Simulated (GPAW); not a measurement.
## Ti(0001): dipole along the normal against field, fitted and tested on a withheld row

System: Ti(0001), 4 Ti in the cell. Cell as run: a = 2.950, b = 2.950, c = 21.027 Å, angles 90.0, 90.0, 60.0°, 4 atoms. From the study “Screening of a field by a 4-layer slab of Ti(0001)”.

Method: GPAW, PAW setups; slab in vacuum; induced dipole against applied field (GPAW 26.7.0). Settings shared by all rows: cutoff 400 eV. The runs had no spin polarisation, so a magnetic state, which thin layers of d-metal atoms can have, wasn't tested. The in-plane lattice was kept as typed, which isn't the functional's own and leaves some strain; spin-orbit coupling and temperature are left out.

The table, with one value held back:

| field (V/Å) | dipole along the normal (e·Å) |
| --- | --- |
| -0.2 | -0.0941 |
| -0.1 | -0.0461 |
| -0.05 | ? |
| 0 | 0.0020 |
| 0.05 | 0.0259 |
| 0.1 | 0.0499 |
| 0.2 | 0.0979 |
| 0.3 | 0.1459 |

What dipole along the normal should the row at field = -0.05 V/Å hold? Fit a suitable law to the other rows.

**Law.** In a weak field the induced dipole is proportional to the field, so the points should lie on a straight line whose intercept is the permanent dipole. In symbols, p = c0 + c1 F, with dipole along the normal in e·Å.

**Fit.** Least squares on 7 rows: the means are 0.05 for F and 0.0259143 for the value; the sums about the means are Sxx = 0.175 and Sxy = 0.083995. So c1 = Sxy/Sxx = 0.479971 and c0 = 0.0259143 − c1 × 0.05 = 0.0019157.

| field (V/Å) | computed | fit | computed − fit |
| --- | --- | --- | --- |
| -0.2 | -0.0941 | -0.09408 | -0.00002 |
| -0.1 | -0.0461 | -0.04608 | -0.00002 |
| 0 | 0.0020 | 0.00192 | 0.00008 |
| 0.05 | 0.0259 | 0.02591 | -0.00001 |
| 0.1 | 0.0499 | 0.04991 | -0.00001 |
| 0.2 | 0.0979 | 0.09791 | -0.00001 |
| 0.3 | 0.1459 | 0.14591 | -0.00001 |

The slope, 0.48 e Å²/V, is the response of the cell; times 14.40 eV Å it is a polarisability volume α of 6.91 Å³. Over the cell's area of 7.537 Å², 4πα/A = 11.5 Å, which in a slab model is d (1 − 1/ε).

**Prediction.** At field = -0.05 V/Å the law predicts -0.02208 e·Å. The computed value is -0.0221 e·Å, within one unit of its last digit of the prediction. The row lies between fitted rows, so this is an interpolation. The miss is of the size of the rounding of the printed values.

Measured cost of this study's runs, whether or not they are used above (GPAW, whole script, PBE, Ti, 4 atoms, k-mesh 12×12, cutoff 400 eV): 8 runs, 52 s to 3.5 min each, on 1 thread of Intel Xeon Platinum 8488C (Sapphire Rapids), shared host.

[Hosts, paths, dates, database ids (printed as entryN), source tags and the programs' standing remarks are cut or masked in the printed files.]
